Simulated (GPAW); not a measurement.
# Calculated records

### VSi2As4 monolayer: work function by functional and basis

The cell holds 7 atoms: 4 As, 2 Si and 1 V. Cell: a = 3.642 Å, b = 3.642 Å, c = 27.870 Å, α = 90.0°, β = 90.0°, γ = 120.0°. Vacuum lies along c.

```xyz
7
Lattice="3.6416 0.0000 0.0000 -1.8208 3.1537 0.0000 0.0000 0.0000 27.8697" Properties=species:S:1:pos:R:3
As    0.0000    0.0000    9.0000
Si    0.0000    2.1025   10.1178
As    0.0000    2.1025   12.4973
V     0.0000    0.0000   13.9349
As    0.0000    2.1025   15.3724
Si    0.0000    2.1025   17.7520
As    0.0000    0.0000   18.8697
```

```yaml
method: GPAW, PAW setups; slab in vacuum (and 2 further levels or steps)
program: GPAW 26.7.0
settings_of_one_run: mode pw, cutoff 400 eV, PBE, k mesh (9, 9), fermi-dirac smearing, smearing width 0.05 eV, nbands 200, dipole on, probe 6.8 Å, vac 9 Å, collinear spin, starting moments 0 0 0 1 0 0 0 μB
cost: 9 runs, 1.7 h in all on 1 thread of Arm Neoverse V1, shared host (the runs of this entry)
notes: One magnetic start was tried; another order may lie lower. The layer’s cell and atoms come from the relaxation; spin-orbit coupling and temperature are left out.
work_function_upper_and_lower_face: 4.960 and 4.968 eV
dipole_along_the_normal: 3.8e-4 e Å, near the numerical noise
```

With plane waves and PBE the work function is 4.96 eV on the upper face and 4.97 eV on the lower. Over the sound runs of the table the upper face's work function spans 4.738 (lcao) to 5.264 eV (vdW-DF2).

[Logs are printed without paths, hosts, clocks, repeated set-up lines and the standing remarks that a program may print on its own settings, such as how far it seeks lower states.]

[Hosts, paths, dates, database ids (printed as entryN), source tags and the programs' standing remarks are cut or masked in the printed files.]
